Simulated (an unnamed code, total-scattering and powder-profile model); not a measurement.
**Ca3PbS3O: G(r) from the structure**

Space group Pmmm (no. 47), a = 3.8792 Å, b = 5.5088 Å, c = 7.9383 Å.

| site | atom | x | y | z |
| --- | --- | --- | --- | --- |
| 1a | Pb | 0 | 0 | 0 |
| 2t | Ca | 1/2 | 1/2 | 0.7773 |
| 1c | Ca | 0 | 0 | 1/2 |
| 2s | S | 1/2 | 0 | 0.2591 |
| 1g | S | 0 | 1/2 | 1/2 |
| 1e | O | 0 | 1/2 | 0 |

A made-up structure: cell and coordinates come from a PBEsol relaxation of a made-up starting structure.

Simulated PDF in the usual small-box form: Gaussian pair peaks weighted by bi bj/⟨b⟩² (atomic numbers for X-rays), the baseline −4πρ₀r, resolution damping and a Fourier cut at Qmax. Settings: X-ray weights (bi = Z), Uiso Pb 0.0022, Ca 0.0038, S 0.0043, O 0.0051 Å², Qmax 27 Å⁻¹, Qdamp 0.045 Å⁻¹, Qbroad 0 Å⁻¹, δ₂ 1 Å², r up to 12.0 Å.

Predict G(r) up to 12 Å.

| maximum (Å) | G (Å⁻²) | heaviest pairs near it |
| --- | --- | --- |
| 2.80 | 4.9 | Pb–S 2.827 Å, 4 per Pb on average; Ca–S 2.724 to 2.764 Å, 3.3 per Ca on average; Pb–O 2.754 Å, 2 per Pb on average |
| 3.85 | 10.6 | Pb–Ca 3.805 to 3.969 Å, 10 per Pb on average; Pb–Pb 3.879 Å, 2 per Pb on average; S–S 3.875 Å, 7.3 per S on average |

Weights bi bj/⟨b⟩² an atom pair: Pb–Pb 10.98, Pb–Ca 2.68, Pb–S 2.14, Pb–O 1.07, Ca–Ca 0.65, Ca–S 0.52, Ca–O 0.26, S–S 0.42, S–O 0.21, O–O 0.10.

Further pairs under 3.3 Å, not among the heaviest above: Ca–O 2.624 Å, 1.3 per Ca; Ca–S 2.934 Å, 1.3 per Ca.

Maxima of clear prominence from the shortest distance on, r in Å (G in Å⁻²): 2.80 (4.9), 3.85 (10.6), 4.79 (2.2), 5.52 (2.7), 6.19 (9.8), 6.73 (8.9), 7.02 (0.4), 7.82 (1.7), 8.28 (5.5), 8.80 (3.4), 9.16 (1.7), 9.58 (-0.2), 9.94 (1.7), 10.32 (9.1), 11.12 (-1.5), 11.37 (3.1), 11.66 (5.6).

r (Å), G (Å⁻²) and a bar:
```
     0.90      -0.54 ##########
     1.10      -0.66 ##########
     1.20      -0.70 #########
     1.40      -0.83 #########
     1.50      -0.88 #########
     1.70      -0.99 #########
     1.80      -1.07 #########
     2.00      -1.18 ########
     2.20      -1.29 ########
     2.30      -1.36 ########
     2.50      -1.25 ########
     2.60      -0.44 ##########
     2.80       4.92 #####################
     3.00      -0.95 #########
     3.10      -1.57 ########
     3.30      -1.83 #######
     3.40      -2.02 #######
     3.60      -1.80 #######
     3.70       1.10 #############
     3.90       9.20 ##############################
     4.10      -0.58 ##########
     4.20      -2.20 ######
     4.40      -2.41 ######
     4.50      -2.45 ######
     4.70       0.36 ############
     4.80       2.14 ###############
     5.00      -2.11 #######
     5.20      -2.64 #####
     5.30      -2.83 #####
     5.50       2.49 ################
     5.60       0.76 ############
     5.80      -3.01 #####
     6.00      -1.47 ########
     6.10       5.23 ######################
     6.30       2.92 #################
     6.40      -2.46 ######
     6.60       0.98 #############
     6.70       8.36 ############################
     6.90      -0.47 ##########
     7.10      -1.33 ########
     7.20      -3.65 ###
     7.40      -4.16 ##
     7.50      -3.94 ###
     7.70      -0.86 #########
     7.90       0.57 ############
     8.00      -1.93 #######
     8.20       3.12 #################
     8.30       5.24 ######################
     8.50      -2.60 ######
     8.60      -0.24 ##########
     8.80       3.40 ##################
     9.00      -0.58 ##########
     9.10       0.72 ############
     9.30      -2.61 #####
     9.40      -3.12 ####
     9.60      -0.28 ##########
     9.70      -1.61 ########
     9.90       0.92 #############
    10.10      -1.40 ########
    10.20       4.38 ####################
    10.40       7.55 ###########################
    10.50       1.48 ##############
    10.70      -4.96 #
    10.90      -5.25 
    11.00      -2.95 #####
    11.20      -2.25 ######
    11.30       1.15 #############
    11.50       0.57 ############
    11.60       4.28 ####################
    11.80       1.63 ##############
```

Run time: 26 s on 4 threads of Intel Xeon at 2.60GHz (Ice Lake), shared host (unnamed code, cell relaxation, PBEsol, Ca3PbS3O, 8 atoms, k-mesh 7×5×4, cutoff 420 eV).

[Logs are printed without paths, hosts, clocks, repeated set-up lines and the standing remarks that a program may print on its own settings, such as how far it seeks lower states.]

[A formula made up here can match a known compound.]
